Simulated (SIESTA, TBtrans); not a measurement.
# Transport through 9 atomic layers of CdS(001), S-terminated, between Au(100) leads (relaxed at zero bias, lead layers held), part 3 of 3

Aim: how much does the transmission of 9 atomic layers of CdS(001), S-terminated, between Au(100) leads (relaxed at zero bias, lead layers held) hang on the level of theory, and what does each level cost? The current runs along the third cell vector; the first and last atoms are layers of the leads.

SIESTA 5.4.2 and TBtrans 5.4.2; PBE, numerical atomic orbitals (DZP), PseudoDojo norm-conserving files converted to PSML; other levels are named step by step (the session's first sound run).

So far, conductance (G₀): step 5 (transmission at zero bias, case PBE, DZP, periodic) 0.00426. Also open channels of the lead: step 5 1.92.

**6. Self-consistent junction, 0 V, case basis SZP**

This step: PBE, numerical atomic orbitals (SZP), PseudoDojo norm-conserving files converted to PSML; periodic run of the junction (SIESTA 5.4.2).

Changed here: basis SZP. A smaller basis is cheaper as a rule and a larger one more complete; the conductance shows what that is worth. The electrode was run again at this level first.

Contents of DEV.fdf:

```
SystemLabel DEV
NumberOfAtoms 35
NumberOfSpecies 3
%block ChemicalSpeciesLabel
  1 79 Au
  2 16 S
  3 48 Cd
%endblock ChemicalSpeciesLabel
LatticeConstant 1.0 Ang
%block LatticeVectors
  4.170000 0.000000 0.000000
  0.000000 4.170000 0.000000
  0.000000 0.000000 39.699320
%endblock LatticeVectors
AtomicCoordinatesFormat Ang
%block AtomicCoordinatesAndAtomicSpecies
  0.000000 0.000000 1.042500 1
  2.085000 2.085000 1.042500 1
  2.085000 0.000000 3.127500 1
  0.000000 2.085000 3.127500 1
  0.000000 0.000000 5.212500 1
  2.085000 2.085000 5.212500 1
  2.085000 0.000000 7.297500 1
  0.000000 2.085000 7.297500 1
  0.000000 -0.000000 9.289878 1
  2.085000 2.085000 9.285734 1
  2.085000 0.000000 11.208807 1
  -0.000000 2.085000 11.416201 1
  -0.000000 -0.000000 13.065156 2
  2.085000 -0.000000 14.509382 3
  2.085000 2.085000 15.929906 2
  -0.000000 2.085000 17.365670 3
  0.000000 0.000000 18.808236 2
  2.085000 -0.000000 20.250332 3
  2.085000 2.085000 21.685344 2
  -0.000000 2.085000 23.103678 3
  0.000000 0.000000 24.546305 2
  2.085000 -0.000000 26.198106 1
  -0.000000 2.085000 26.405115 1
  -0.000000 -0.000000 28.341040 1
  2.085000 2.085000 28.343666 1
  2.085000 -0.000000 30.371847 1
  -0.000000 2.085000 30.370747 1
  0.000000 0.000000 32.401820 1
  2.085000 2.085000 32.401820 1
  2.085000 0.000000 34.486820 1
  0.000000 2.085000 34.486820 1
  0.000000 0.000000 36.571820 1
  2.085000 2.085000 36.571820 1
  2.085000 0.000000 38.656820 1
  0.000000 2.085000 38.656820 1
%endblock AtomicCoordinatesAndAtomicSpecies
XC.Functional GGA
XC.Authors PBE
PAO.BasisSize SZP
PAO.EnergyShift 0.01 Ry
PAO.SplitNorm 0.15
Mesh.Cutoff 300 Ry
ElectronicTemperature 300 K
Spin non-polarized
MaxSCFIterations 200
SCF.MustConverge true
SCF.DM.Tolerance 0.0001
SCF.H.Tolerance 0.001 eV
SCF.Mixer.Method Pulay
SCF.Mixer.Weight 0.05
SCF.Mixer.History 10
WriteMullikenPop 1
%block kgrid.MonkhorstPack
  6 0 0 0.0
  0 6 0 0.0
  0 0 2 0.0
%endblock kgrid.MonkhorstPack
%block TS.Elecs
  Left
  Right
%endblock TS.Elecs
%block TS.Elec.Left
  HS ELEC.TSHS
  DM-init bulk
  chemical-potential Left
  semi-inf-direction -A3
  electrode-position 1
  bulk true
  Eta 0.0001 eV
  Out-of-core true
  tbt.Out-of-core false
%endblock TS.Elec.Left
%block TS.Elec.Right
  HS ELEC.TSHS
  DM-init bulk
  chemical-potential Right
  semi-inf-direction +A3
  electrode-position end -1
  bulk true
  Eta 0.0001 eV
  Out-of-core true
  tbt.Out-of-core false
%endblock TS.Elec.Right
%block TS.ChemPots
  Left
  Right
%endblock TS.ChemPots
%block TS.ChemPot.Left
  mu V/2
  contour.eq
    begin
      C-Left
      T-Left
    end
%endblock TS.ChemPot.Left
%block TS.Contour.C-Left
  part circle
  from -130.0 eV + V/2 to -10 kT + V/2
  points 40
  method g-legendre
%endblock TS.Contour.C-Left
%block TS.Contour.T-Left
  part tail
  from prev to inf
  points 10
  method g-fermi
%endblock TS.Contour.T-Left
%block TS.ChemPot.Right
  mu -V/2
  contour.eq
    begin
      C-Right
      T-Right
    end
%endblock TS.ChemPot.Right
%block TS.Contour.C-Right
  part circle
  from -130.0 eV - V/2 to -10 kT - V/2
  points 40
  method g-legendre
%endblock TS.Contour.C-Right
%block TS.Contour.T-Right
  part tail
  from prev to inf
  points 10
  method g-fermi
%endblock TS.Contour.T-Right
TS.Elecs.Neglect.Principal true
TS.Contours.Eq.Pole 2.5 eV
%block TS.Contours.nEq
  neq
%endblock TS.Contours.nEq
%block TS.Contour.nEq.neq
  part line
  from -|V|/2 - 5 kT to |V|/2 + 5 kT
  delta 0.02 eV
  method mid-rule
%endblock TS.Contour.nEq.neq
Diag.ParallelOverK true
SaveElectrostaticPotential true
DM.UseSaveDM true
SolutionMethod diagon
TS.HS.Save true
```

The run is started by

```
$ OMP_NUM_THREADS=1 mpirun -n 4 siesta DEV.fdf > szp.scf0.out
```

What it wrote:

```text
[...]
initatomlists: Number of atoms, orbitals, and projectors:     35   435   812
siesta: k-grid: Number of k-points = 46
Attempting to read DM from file... Failed...
InitMesh: MESH = 48 x 48 x 432 = 995328
[...]
iscf     Eharris(eV)        E_KS(eV)     FreeEng(eV)     dDmax    Ef(eV) dHmax(eV)
[...]
scf:   25  -125386.616746  -125386.616744  -125386.626079  0.000052 -1.994400  0.003063
   scf:   26  -125386.616746  -125386.616745  -125386.626081  0.000075 -1.994461  0.002466
   scf:   27  -125386.616744  -125386.616745  -125386.626082  0.000046 -1.994654  0.001328
   scf:   28  -125386.616744  -125386.616745  -125386.626082  0.000010 -1.994748  0.000980
[...]
SCF Convergence by DM+H criterion
max |DM_out - DM_in|         :     0.0000099770
max |H_out - H_in|      (eV) :     0.0009795122
SCF cycle converged after 28 iterations
siesta:         Total = -125386.616745
siesta:         Fermi =      -1.994748
Job completed
```

It took 4.1 min on 4 MPI ranks of Arm Neoverse N1, shared host; peak memory 1.1 GiB.

This step gave:

```
free energy  : -125386.6261 eV
Fermi energy : -1.995 eV
orbitals     : 435
lead step    : -0.02979 eV
```

Counted from each run's Fermi level, the end layer's on-site energies lie 0.030 eV from those of the bulk electrode, a small step on average. The largest force on an atom between the electrode layers is 0.48 eV/Å.

**7. T(E) at 0 V, case basis SZP**

This step: PBE, numerical atomic orbitals (SZP), PseudoDojo norm-conserving files converted to PSML; Hamiltonian of the periodic cell between leads' self-energies (TBtrans 5.4.2).

Contents of TBT.fdf:

```
TS.Voltage 0 eV
TBT.HS DEV.TSHS
%block TBT.k
  12 0 0 0.0
  0 12 0 0.0
  0 0 1 0.0
%endblock TBT.k
%block TBT.Contour.line
  from -1.02 eV to 1.02 eV
  delta 0.04 eV
  method mid-rule
%endblock TBT.Contour.line
TBT.T.Bulk true
TBT.DOS.Gf true
TBT.T.Eig 0
TBT.Elecs.Eta 0.0001 eV
%include DEV.fdf
```

The run is started by

```
$ OMP_NUM_THREADS=1 mpirun -n 4 tbtrans TBT.fdf > szp.tbt0.out
```

What it wrote:

```text
[set-up: chosen lines alone; mixer, timer, moment and ruler lines and repeats of a warning are left out throughout]
                           *  WELCOME TO TBtrans  *
reinit: Reading from file TBT.fdf
reinit: System Label: DEV
tbt: Number of transport k-points = 74
tbt: Electronic temperature (reference)             =  300.0000 K
tbt: No applied bias
tbt:           >> Electrodes <<
tbt: >> Left
tbt:   Chemical shift                               =    0.000000 eV
tbt:   Electronic temperature                       =  300.000000 K
[...]
tbt:   Electronic temperature                       =  300.000000 K
tbt:   Electrode self-energy imaginary Eta          =  0.1000E-03 eV
ts:              >> TBtrans contour <<
 Left principal cell is perfect!
 Right principal cell is perfect!
Region (19): [A]-device
  [ 9 -- 27 ]
  [ 1 -- 8 ]
  [ 9 -- 14 ]
  [ 28 -- 35 ]
  [ 22 -- 27 ]
Region (4): [TRI] device region
tbt: [memory] sum of electrode and sparse: 5.579 MB
tbt: Estimated file size of DEV.TBT.nc: 6.314 MB
[...]
Currents (ensure entire Fermi function window):
Left -> Right, V [V] / I [A]:  0.00000     V /  0.00000     A
Left -> Right, V [V] / P [W]:  0.00000     V /  0.00000     W
```

Wall time 3.3 min (4 MPI ranks); peak memory 0.19 GiB.

Numbers from this step:

```yaml
transmission_at_the_fermi_level: 0.002451
open_channels_of_the_lead: 1.868
conductance: 0.002460 G₀
conductance_per_area: 1.10e12 S/m²
```

One spin. The transmission by energy, zero at the Fermi level:

energy (eV), transmission and a bar:
```
   -1.000     0.0290 ########################
   -0.960     0.0315 ##########################
   -0.920     0.0222 ##################
   -0.880     0.0356 ##############################
   -0.800     0.0097 #######
   -0.720     0.0048 ##
   -0.600     0.0043 ##
   -0.520     0.0035 #
   -0.440     0.0030 #
   -0.320     0.0027 
   -0.240     0.0025 
   -0.160     0.0024 
   -0.040     0.0024 
    0.000     0.0025 
    0.040     0.0025 
    0.160     0.0026 
    0.240     0.0028 
    0.320     0.0031 #
    0.440     0.0036 #
    0.520     0.0040 #
    0.600     0.0047 ##
    0.720     0.0066 ####
    0.800     0.0082 #####
    0.920     0.0122 #########
    1.000     0.0171 #############
```

The conductance is 0.00246 G0, 0.58 times that of the case PBE, DZP, periodic. Per area that is a resistance of 0.912 Ω µm².

**8. The ladder of levels**

This step: transmission of one junction over levels of basis, functional and code, with cost (SIESTA post-processed).

The levels are set side by side. They share one geometry, unless a row names other leads, so they differ by the settings that each row names.

Times from shared hosts. Ladder, by row:

```csv
level,program,"T at E_F, sum over listed spins",conductance (G0),r.m.s. of T(E) from the first row,"core-minutes, all zero-bias steps"
"PBE, DZP, periodic",TBtrans,0.004239,0.004258,0,79.39
basis SZP,TBtrans,0.002451,0.00246,0.01059,30.52
```

1e-10 stands for smaller values and for energies where a level's lead has no channel. The transmission by energy, zero at the Fermi level:

```csv
energy (eV),"PBE, DZP, periodic",basis SZP
-1.000,0.0101,0.0290
-0.920,0.0339,0.0222
-0.880,0.0370,0.0356
-0.800,0.0381,0.00970
-0.720,0.0119,0.00483
-0.640,0.00713,0.00433
-0.600,0.00643,0.00427
-0.520,0.00624,0.00349
-0.440,0.00490,0.00301
-0.360,0.00446,0.00275
-0.320,0.00432,0.00265
-0.240,0.00413,0.00252
-0.160,0.00406,0.00244
-0.120,0.00406,0.00242
-0.040,0.00416,0.00243
0.000,0.00424,0.00245
0.040,0.00435,0.00248
0.120,0.00464,0.00258
0.160,0.00483,0.00264
0.240,0.00533,0.00282
0.320,0.00601,0.00305
0.360,0.00645,0.00320
0.440,0.00756,0.00356
0.520,0.00913,0.00404
0.600,0.0114,0.00470
0.640,0.0130,0.00514
0.720,0.0178,0.00655
0.800,0.0240,0.00823
0.880,0.0319,0.0106
0.920,0.0364,0.0122
1.000,0.0473,0.0171
```

**9. Outcome**

| Item | Value |
| --- | --- |
| conductance, PBE, DZP, periodic | 0.00426 G₀ |
| conductance, basis SZP | 0.00246 G₀ |
| largest force component left on a free atom in the relaxation shown, at its settings | 0.0843 eV/Å |

**Reading.** The conductance is 0.00426 G0 by PBE, DZP, periodic and spans 0.00246 (basis SZP) to 0.00426 G0 (PBE, DZP, periodic) over the 2 levels of the ladder counted here; side tests aren't counted. So the choice matters moderately. In the case PBE, DZP, periodic the junction passes 0.22 % of what the lead's channels allow, which is tunnelling. Among rungs that give a conductance the cost spans 31 to 79 core-minutes on shared hosts, where costs within about 30 % count as alike and the number of cycles enters too; no other level comes within 10 % of the conductance by PBE, DZP, periodic. The transverse mesh and the energy step were not refined, so the conductance is not shown to be converged. The barrier is strained to the lead's lattice, with one termination and registry; semilocal functionals give it too small a gap. Spin-orbit coupling is left out. Of the session's 8 records, 1 is not shown: repeated electrode runs and relaxations, cycles of the same form as earlier ones, some side tests of settings, or summaries that rest on unsound runs.

[Logs are printed without paths, hosts, clocks, repeated set-up lines and the standing remarks that a program may print on its own settings, such as how far it seeks lower states.]

[Hosts, paths, dates, database ids (printed as entryN), source tags and the programs' standing remarks are cut or masked in the printed files.]

[The hand estimate by Mott's formula is printed only where it lies within 25 % of the full integral.]
